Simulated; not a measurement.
# Metal on semiconductor: Si/CaF2/NiSi2, part 3 of 5

Aim: where the metal's Fermi level sits in the semiconductor's gap in Si/CaF2/NiSi2, and what the stack passes. The semiconductor is Si diamond(111), undoped, with its far face capped by hydrogen, and the metal is NiSi2 fluorite(111), with CaF2 fluorite(111) between them (whole trilayers). After relaxation the nearest pair at the metal is Si–F at 3.74 Å, at a slant, too long for a bond. The common net has a side of 3.868 Å, which strains the semiconductor by +0.0 %, the layer between by -0.7 % and the metal by +0.7 %, against typed lattice constants near PBE's. The first steps treat the bulk crystals alone.

PBE DFT, plane waves, PAW files (the session's first sound run).

So far. Step 4 (Relaxing the interfaces): The largest force component on a free atom ends at 0.018 eV/Å. At one or more of this run's solves the program warned of density in the dipole ramp over its bound, where dipole, forces and levels can be off.

### Step 5. The contact's transmission, atomic planes in the barrier 6, gap between the electrodes 10.83 Å

This step: PBE DFT, plane waves, PAW files; ballistic transmission by layer matching between semi-infinite leads.

System of this step: Si/CaF2/NiSi2. The cell holds 53 atoms: 37 Si, 4 F, 2 Ca, 9 Ni and 1 H. Its edges and angles: a = 3.868 Å, b = 3.868 Å, c = 95.191 Å, α = 90.0°, β = 90.0°, γ = 120.0°. Regions: left electrode, 20 atoms (20 Si); barrier, 6 atoms (4 F and 2 Ca); right electrode, 26 atoms (17 Si and 9 Ni). Vacuum lies along c.

The semiconductor is one lead and the metal the other. The lead's open channels mark its band edges against the Fermi level.

input.yaml reads:

```yaml
crystal:
  lattice:
    - [3.868, 0.0, 0.0]
    - [-1.934, 3.3497862618, 0.0]
    - [0.0, 0.0, 95.190622691]
  atoms:
    - { symbol: Si, position: [0.66666667, 0.33333333, 0.1628311651] }
    - { symbol: Si, position: [0.0, 0.0, 0.1711251386] }
    - { symbol: Si, position: [0.0, 0.0, 0.1960070591] }
    - { symbol: Si, position: [0.33333333, 0.66666667, 0.2043010326] }
    - { symbol: Si, position: [0.33333333, 0.66666667, 0.2291829532] }
    - { symbol: Si, position: [0.66666667, 0.33333333, 0.2374769267] }
    - { symbol: Si, position: [0.66666667, 0.33333333, 0.2623588472] }
    - { symbol: Si, position: [0.0, 0.0, 0.2706528207] }
    - { symbol: Si, position: [0.0, 0.0, 0.2955347412] }
    - { symbol: Si, position: [0.33333333, 0.66666667, 0.3038287147] }
    - { symbol: Si, position: [0.33333333, 0.66666667, 0.3287106352] }
    - { symbol: Si, position: [0.66666667, 0.33333333, 0.3370046087] }
    - { symbol: Si, position: [0.66666667, 0.33333333, 0.3618865293] }
    - { symbol: Si, position: [0.0, 0.0, 0.3701805028] }
    - { symbol: Si, position: [0.0, 0.0, 0.3950624233] }
    - { symbol: Si, position: [0.33333333, 0.66666667, 0.4033563968] }
    - { symbol: Si, position: [0.33333333, 0.66666667, 0.4282383173] }
    - { symbol: Si, position: [0.66666667, 0.33333333, 0.4365322908] }
    - { symbol: Si, position: [0.66666667, 0.33333333, 0.4616045908] }
    - { symbol: Si, position: [0.0, 0.0, 0.4684336343] }
    - { symbol: F, position: [0.33333333, 0.66666667, 0.4998484425] }
    - { symbol: Ca, position: [0.66666667, 0.33333333, 0.5085307353] }
    - { symbol: F, position: [0.0, 0.0, 0.5170126759] }
    - { symbol: F, position: [0.66666667, 0.33333333, 0.533532089] }
    - { symbol: Ca, position: [0.0, 0.0, 0.542046874] }
    - { symbol: F, position: [0.33333333, 0.66666667, 0.5506140182] }
    - { symbol: Si, position: [0.66666667, 0.33333333, 0.5821710751] }
    - { symbol: Ni, position: [0.0, 0.0, 0.5892369592] }
    - { symbol: Si, position: [0.33333333, 0.66666667, 0.5967536876] }
    - { symbol: Si, position: [0.0, 0.0, 0.6132582191] }
    - { symbol: Ni, position: [0.33333333, 0.66666667, 0.6215340025] }
    - { symbol: Si, position: [0.66666667, 0.33333333, 0.6298097858] }
    - { symbol: Si, position: [0.33333333, 0.66666667, 0.6463143173] }
    - { symbol: Ni, position: [0.66666667, 0.33333333, 0.6545901006] }
    - { symbol: Si, position: [0.0, 0.0, 0.6628658839] }
    - { symbol: Si, position: [0.66666667, 0.33333333, 0.6793704155] }
    - { symbol: Ni, position: [0.0, 0.0, 0.6876461988] }
    - { symbol: Si, position: [0.33333333, 0.66666667, 0.6959219821] }
    - { symbol: Si, position: [0.0, 0.0, 0.7124265136] }
    - { symbol: Ni, position: [0.33333333, 0.66666667, 0.7207022969] }
    - { symbol: Si, position: [0.66666667, 0.33333333, 0.7289780803] }
    - { symbol: Si, position: [0.33333333, 0.66666667, 0.7454826118] }
    - { symbol: Ni, position: [0.66666667, 0.33333333, 0.7537583951] }
    - { symbol: Si, position: [0.0, 0.0, 0.7620341784] }
    - { symbol: Si, position: [0.66666667, 0.33333333, 0.7785387099] }
    - { symbol: Ni, position: [0.0, 0.0, 0.7868144933] }
    - { symbol: Si, position: [0.33333333, 0.66666667, 0.7950902766] }
    - { symbol: Si, position: [0.0, 0.0, 0.8115948081] }
    - { symbol: Ni, position: [0.33333333, 0.66666667, 0.8198705914] }
    - { symbol: Si, position: [0.66666667, 0.33333333, 0.8281463747] }
    - { symbol: Si, position: [0.33333333, 0.66666667, 0.8446509063] }
    - { symbol: Ni, position: [0.66666667, 0.33333333, 0.8529266896] }
    - { symbol: H, position: [0.66666667, 0.33333333, 0.1470733104] }
kpoints:
  mp_grid: { grid: [8, 8, 1] }
scf:
  occupations: { method: fermi_dirac, width: 0.1 }
  max_iter: 150
hamiltonian:
  xc: pbe
efield:
  axis: 3
  dipole_correction: true
output:
  transmission:
    kmesh: [12, 12]
    e_range: [-2.5, 2.5]
    de: 0.05
    leads: [[8, 10], [38, 41]]
  dos: { projected: true, e_range: [-6, 5], de: 0.05 }
  write_potential: true
  write_density: true
  volumetric_format: npy
  elf: true
```

On the command line:

```sh
> dft run input.yaml --threads 8 --pin off --max-ram 24576MiB --backend cpu --events-out ev --progress --plain --runs-dir out
```

Numbers of over 12 decimals in the logs are rounded to 6 here.

What it wrote:

```text
[...]
Crystal: 53 atoms, lattice volume = 1233.382 Å³
Basis set: ecut = 420 eV, 24319 PW (Γ)
Bands: 233, of which v1, the nominal top of the filled ones, is band 180 counted from 1 (179 counted from 0)
Symmetry: 6 space group operations
[...]
k-points: 10 of 64 (time reversal used)
[...]
SCF iter   1: F=—  HF=-82983.549936 eV  |F-HF|=—  |Δ(HF+E_count)|=         —  Δρ=1.08e-2  dr2=6.70e1  ethr=1.77e-3  p=-0.023 e·Å  D=-3.36e-3 V/Å  ΔV_dip=0.32 eV  dr2_dipole=3.12e1  V_vac-E_F(+/−)=3.75/3.43 eV  ⟨swp⟩=8.6  Hψ=12114  notcnv=0  defer=91
[...]
SCF iter  17: F=-82983.270615 eV  HF=-82983.270615 eV  |F-HF|=3.88e-7  |Δ(HF+E_count)|=   3.95e-8  Δρ=1.82e-6  dr2=7.42e-8  ethr=2.79e-11  p=0.021 e·Å  D=3.08e-3 V/Å  ΔV_dip=-0.29 eV  dr2_dipole=3.05e-8  V_vac-E_F(+/−)=4.04/4.34 eV  ⟨swp⟩=16.7  Hψ=10520  notcnv=0
SCF 1 converged in 17 iterations: F = -82983.270615 eV  dr2 = 7.42e-8
[...]
transmission: 147 of 1406 steps passed
transmission: 282 of 1406 steps passed
[...]
transmission: 1406 of 1406 steps passed
WARN: The output density's exchange-correlation potential varies sharply where the density is thin. Do not read a vacuum level from v_tot or v_xc, or from such a field of the output density. On a cell that repeats whose density bears no net charge and no dipole along the vacuum's axis use v_es (v_loc + v_h of the components); under efield.dipole_correction with no amplitude use v_es + v_field, which holds any externa [...]
SCF converged after 17 iterations
Free energy (F): -82983.270615 eV
[...]
Internal energy: -82982.913211 eV  (E = F + TS)
E sigma→0 (E₀):  -82983.091913 eV
Entropy (-TS):   -0.357404 eV (-6.743 meV/atom)
Fermi energy:    4.851132 eV
Dipole field:    D = 0.002985 V/Å  (p = 0.020345 e·Å, saw-weighted, corrected)
Work function:   Φ+ = 4.0470 eV   Φ− = 4.3312 eV
[...]
--- Band table (eV; the first three rows and the last of 10) ---
  k-point 0: bands = [... 176 lower, 5.5412, 5.5796, 5.7496, 5.9803, 5.9803, 6.0232, 6.0339, 6.0932, ... 49 higher]
  k-point 1: bands = [... 176 lower, 5.1852, 5.2237, 5.4496, 5.5287, 5.5408, 5.5845, 5.7301, 5.9186, ... 49 higher]
  k-point 2: bands = [... 176 lower, 4.5018, 4.5610, 4.7854, 4.8345, 4.9442, 4.9566, 5.1226, 5.2973, ... 49 higher]
  k-point 9: bands = [... 176 lower, 3.3594, 3.7761, 3.9445, 4.5055, 4.6410, 4.6724, 5.2518, 5.5267, ... 49 higher]
--- Transmission ---
  basis      : 121 plane waves across, 74 finite elements along
  points     : 19, standing for a mesh of 12 x 12
  energies   : 101 from -2.500000 to 2.500000 eV about the Fermi level, 0.050000 eV apart; the leads are filled to 0.000000 eV, and channels, transmission and decay are at 0.000000 eV
  crystal 0  : Si2, at the sites [8, 10], period 3.1580 Å, over 28.42 Å; its Hamiltonian steps by up to 2.3 meV
    offset         : up to 0.0000 Å between an atom of the period and one for which it stands
    channels       : 0.000000e0 a spin
    conductance    : none, the energies end too early or step too widely for 300 K: set another output.transmission.e_range or a lower de, or, where they end at an eighth of basis.ecutwfc, a higher one
    slowest decay  : 0.0824 /Å at (0.0000, 0.0000)
  crystal 1  : Si2Ni1, at the sites [38, 41], period 3.1466 Å, over 25.17 Å; its Hamiltonian steps by up to 9.7 meV
[...]
channels       : 1.076389e0 a spin
[...]
slowest decay  : 0.0388 /Å at (0.3333, 0.1667)
  junction   : crystal 0 to crystal 1, 29.71 to 67.03 Å
    transmission   : 0.000000e0 a spin
[...]
```

Elapsed: 3.2 min, on 8 threads of Intel Xeon Platinum 8375C at 2.90GHz (Ice Lake), shared host; peak memory 10 GiB; 24 min of CPU time.

Reading the cycles: dr2 is the Hartree energy of the density residual (eV), the measure of convergence; HF is the Harris–Foulkes estimate of the energy, which meets the free energy F at convergence.

This step gave:

* free energy: -82983.2706 eV
* Fermi energy: 4.851 eV
* level to which the leads are filled: 0 eV from the Fermi level
* transmission at the Fermi level (a spin, zone mean): 0
* channels of the lower lead: 0
* channels of the upper lead: 1.076
* potential step in the lower lead: 2.3 meV
* potential step in the upper lead: 9.7 meV
* work function, upper face: 4.047 eV
* work function, lower face: 4.331 eV
* dipole moment: 0.02035 e·Å
* dipole field: 0.002985 V/Å

One spin. The transmission, zone mean by energy, zero at the Fermi level:

```
energy (eV)  transmission, zone mean
      -2.50                   5.4e-6
      -2.35                   4.6e-6
      -2.15                   4.2e-6
      -2.00                   4.1e-6
      -1.80                   4.5e-6
      -1.65                   4.5e-6
      -1.45                   4.3e-6
      -1.30                   4.1e-6
      -1.10                   5.1e-6
      -0.95                   5.2e-6
      -0.80                   4.2e-6
      -0.60                   3.1e-6
      -0.45                   6.4e-7
      -0.25                        0
      -0.10                        0
       0.00                        0
       0.10                        0
       0.25                        0
       0.45                   3.6e-7
       0.60                   4.1e-7
       0.80                   4.4e-7
       0.95                   6.4e-7
       1.10                   9.3e-7
       1.30                   2.6e-6
       1.45                   5.4e-6
       1.65                   8.6e-6
       1.80                   8.2e-6
       2.00                   2.2e-5
       2.10                   2.9e-4
       2.15                   1.9e-4
       2.20                   2.7e-4
       2.30                   1.9e-4
       2.35                   8.2e-5
       2.50                   2.1e-4
```

One spin. The open channels, zone mean by energy, zero at the Fermi level:

| energy (eV) | lower lead | upper lead |
| --- | --- | --- |
| -2.50 | 1.59 | 1.76 |
| -2.35 | 1.72 | 1.67 |
| -2.25 | 1.63 | 1.76 |
| -2.10 | 1.59 | 1.80 |
| -1.95 | 1.42 | 1.84 |
| -1.80 | 1.30 | 1.84 |
| -1.70 | 1.30 | 1.92 |
| -1.55 | 1.22 | 1.67 |
| -1.40 | 0.938 | 1.51 |
| -1.30 | 0.854 | 1.40 |
| -1.15 | 0.646 | 1.40 |
| -1.00 | 0.562 | 1.02 |
| -0.90 | 0.354 | 1.02 |
| -0.75 | 0.312 | 0.979 |
| -0.60 | 0.146 | 0.854 |
| -0.45 | 0.146 | 0.681 |
| -0.35 | 0.0208 | 0.701 |
| -0.20 | 0 | 0.993 |
| -0.05 | 0 | 1.03 |
| 0.00 | 0 | 1.08 |
| 0.05 | 0 | 1.16 |
| 0.20 | 0 | 1.16 |
| 0.35 | 0.0417 | 1.41 |
| 0.45 | 0.125 | 1.37 |
| 0.60 | 0.208 | 1.59 |
| 0.75 | 0.333 | 1.76 |
| 0.90 | 0.583 | 1.92 |
| 1.00 | 0.667 | 2.01 |
| 1.15 | 0.861 | 2.01 |
| 1.30 | 1.03 | 1.67 |
| 1.40 | 1.28 | 1.59 |
| 1.55 | 1.40 | 1.07 |
| 1.70 | 1.82 | 0.694 |
| 1.80 | 1.99 | 0.562 |
| 1.95 | 2.15 | 0.993 |
| 2.10 | 2.15 | 2.53 |
| 2.25 | 2.38 | 2.95 |
| 2.35 | 1.99 | 2.92 |
| 2.50 | 1.78 | 2.92 |

Projected DOS an atom over height of the atomic layer and energy from the Fermi level. Layers: H Si Si Si Si Si Si Si Si Si Si Si Si Si Si Si Si Si Si Si Si F Ca F F Ca F Si Ni Si Si Ni Si Si Ni Si Si Ni Si Si Ni Si Si Ni Si Si Ni Si Si Ni Si Si Ni; projections on atoms miss part of the total, and the computed bands can run out at the top of the range; a column is the mean of 4 neighbouring layers, the last of those left over.

Ten even steps from '0' (0.00 states/eV) to '9' (6.44 states/eV), each cell a mean:
```
00000000000000
00000000000000
00000000000000
01111000000000
00000000000000
00000000000000
00000000000000
00000000000000
00000000000000
00000000000000
00000000000001
00000000000002
00000000000005
00000000000009
01111001001004
01111002112112
00000004224220
00000331111110
00000111111110
00000111112110
00000110000000
00000000000000
```
Columns: height of the atomic layer (Å) from 16.1 to 81.2 (not evenly spaced); rows upwards: energy from the Fermi level (eV) from -6 to 5.

ELF in the ca plane at fractional y = 0.333, with atoms of Si and Ca and F and Ni and H within 0.2 Å of it. It is the smooth field of the valence electrons, not physical close to the nuclei.

Ten even steps from '0' (0.01) to '9' (0.94), each cell a mean:
```
65311247887555568887420000013310014420000000
21000146765678755676410000378861058875100002
00000135333599843345310001798883178687300004
00000134333599843244310001798884177677300004
11000146754688754676310000489972168885100002
54211247887655668887420000024410025531000000
87532247886422357877530001100000000000001100
99743345664200135666530013310023200000012200
99743345654100134556540013320023200001012200
98532346876311357776530001100011000000001100
```
Columns run along c (16.0 Å, from fractional 0.40 to 0.57 of the cell), rows up along a (3.9 Å). Atoms in or near the plane, at fractional coordinates: Si at (0.44, 0.67), Si at (0.46, 0.67), Ca at (0.51, 0.67), F at (0.53, 0.67).

Electrostatic potential energy in the ca plane at fractional y = 0.333, with atoms of Si and Ca and F and Ni and H within 0.2 Å of it. With pseudopotentials it is smooth inside the atoms' cores, unlike the true potential.

Values in eV, 6 rows by 16 columns, each cell a mean:
```
  8   5 -10  -1   6   4   7   9   6  -9  -1   6   6  -1  -9   3
  8  -1 -43 -17 -12 -19   8   9   2 -42 -18   7   7 -19 -42  -6
  8   1 -37 -13  -6 -12   8   9   3 -36 -13   7   7 -14 -36  -3
  9   6  -2   3   8   6   6   9   7   0   2   5   5   2  -1   4
  9   9   8   8   8   3   4   9   9   6   1   2   2   2   6   2
  9   8   6   7   8   3   5   9   9   6   2   3   2   3   5   3
```
Columns run along c (16.0 Å, from fractional 0.48 to 0.65 of the cell; values clipped at the 3rd and 97th percentile), rows up along a (3.9 Å). Atoms in or near the plane, at fractional coordinates: Ca at (0.51, 0.67), F at (0.53, 0.67), Si at (0.58, 0.67), Si at (0.63, 0.67).

Valence density in the ca plane at fractional y = 0.333, with atoms of Si and Ca and F and Ni and H within 0.2 Å of it. It is the smooth field of the valence electrons, not physical close to the nuclei.

Ten steps, logarithmic in the rise over the least value, from '0' (0 e/Å³) to '9' (35 e/Å³), each cell a mean:
```
01110000110000000000111110000001111111111111
13431002332000000001111110000001111111135421
35653114664100000001100110000001100111279841
35653114774100000001100110000001100111279951
24442002442000000001111110000001111111146521
01210000111000000000111110000001111111112211
00000000000000000000011111100111111000111111
00000000000000000000001111111111110000111110
00000000000100000000001111111111110000111110
00000000000000000000011111101111111000111111
```
Columns run along c (16.0 Å, from fractional 0.50 to 0.67 of the cell), rows up along a (3.9 Å). Atoms in or near the plane, at fractional coordinates: Ca at (0.51, 0.67), F at (0.53, 0.67), Si at (0.58, 0.67), Si at (0.63, 0.67), Ni at (0.65, 0.67).

The semiconductor's channels close between -0.35 and +0.30 eV. In the worse lead the potential repeats within 9.7 meV, which the program lets pass.

(Continued in part 4 of 5.)

[Logs are printed without paths, hosts, clocks, repeated set-up lines and the standing remarks that a program may print on its own settings, such as how far it seeks lower states.]

[Hosts, paths, dates, database ids (printed as entryN), source tags and the programs' standing remarks are cut or masked in the printed files.]
